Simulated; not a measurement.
# Y2C monolayer: vibrational entropy S against temperature, fitted and tested on a withheld row

System: Y2C monolayer, 1 C and 2 Y in the cell. Cell as run: a = 3.501, b = 3.501, c = 28.600 Å, angles 90.0, 90.0, 120.0°, 3 atoms. From the study “Lattice dynamics of Y2C monolayer”.

Method: DFT PBEsol, scalar-relativistic, plane waves, PAW. Settings shared by all rows: cutoff 420 eV, 18×18×1 k-mesh, 6×6×1 q-mesh, Methfessel-Paxton occupations, smearing width 0.15 eV. Values taken over the cell's volume include its vacuum. The program's warnings: eigensolver not converged and symmetry narrowed by fft grid. In a sheet or slab the interpolated bending branch near Γ is rough, since the rotational sum rule isn't imposed. A phonon run warned that its eigensolver left some bands unconverged in a pass. The starting cell was built on a prototype and not taken from a measurement. These are harmonic frequencies at zero temperature: anharmonic shifts, linewidths and thermal expansion are left out.

Harmonic thermodynamic functions per atom, from the density of states. Interpolated from a 6×6×1 q mesh.

Results; the value marked ? is withheld:

| temperature (K) | vibrational entropy S (J/mol-atom/K) |
| --- | --- |
| 0 | 0.00 |
| 100 | 9.14 |
| 200 | 20.30 |
| 300 | 28.70 |
| 400 | 35.20 |
| 500 | 40.44 |
| 600 | 44.80 |
| 700 | 48.53 |
| 800 | 51.79 |
| 900 | 54.67 |
| 1000 | ? |

**Question.** What vibrational entropy S should the row at temperature = 1000 K hold? Fit a suitable law to the other rows.

**Law.** At high temperature the harmonic entropy is S = 3R [ln(T/θ₀) + 1] + b/T², with kθ₀ the geometric mean of ħω, so S − 3R ln T is a straight line in 1/T² (3R = 24.943 J/(mol K), T in K). Only rows from 300 K up are used. In symbols, S − 3R ln T = c0 + c1 (10⁴/T²), with vibrational entropy S in J/mol-atom/K.

**Fit.** Least squares on 7 rows: the means are 0.0413953 for 10⁴/T² and -114.569 for S − 3R ln T; the sums about the means are Sxx = 0.00744136 and Sxy = 0.107784. So c1 = Sxy/Sxx = 14.4844 and c0 = -114.569 − c1 × 0.0413953 = -115.168.

```csv
temperature (K),10⁴/T²,S − 3R ln T,computed,fit,computed − fit
300,0.11111,-113.5717,28.70,28.713,-0.013
400,0.0625,-114.2475,35.20,35.185,0.015
500,0.04,-114.5735,40.44,40.425,0.015
600,0.027778,-114.7612,44.80,44.796,0.004
700,0.020408,-114.8762,48.53,48.534,-0.004
800,0.015625,-114.9469,51.79,51.795,-0.005
900,0.012346,-115.0049,54.67,54.686,-0.016
```

The intercept is 3R (1 − ln θ₀), so θ₀ = exp(1 − c0/3R) = 275 K, or 191 cm⁻¹.

**Prediction.** At temperature = 1000 K, 10⁴/T² = 0.01, the fit gives S − 3R ln T = -115.0232, so the law predicts 57.280 J/mol-atom/K. The computed value is 57.26 J/mol-atom/K, 0.020 below the prediction (under 0.1 % of it). The row lies beyond the fitted rows, so this is an extrapolation.

Measured cost: 14 min on 8 threads of Arm Neoverse V1, shared host (DFPT phonons, PBEsol, Y2C, 3 atoms, k-mesh 18×18×1, cutoff 420 eV, q-mesh 6×6×1).

[Logs are printed without paths, hosts, clocks, repeated set-up lines and the standing remarks that a program may print on its own settings, such as how far it seeks lower states.]

[Hosts, paths, dates, database ids (printed as entryN), source tags and the programs' standing remarks are cut or masked in the printed files.]
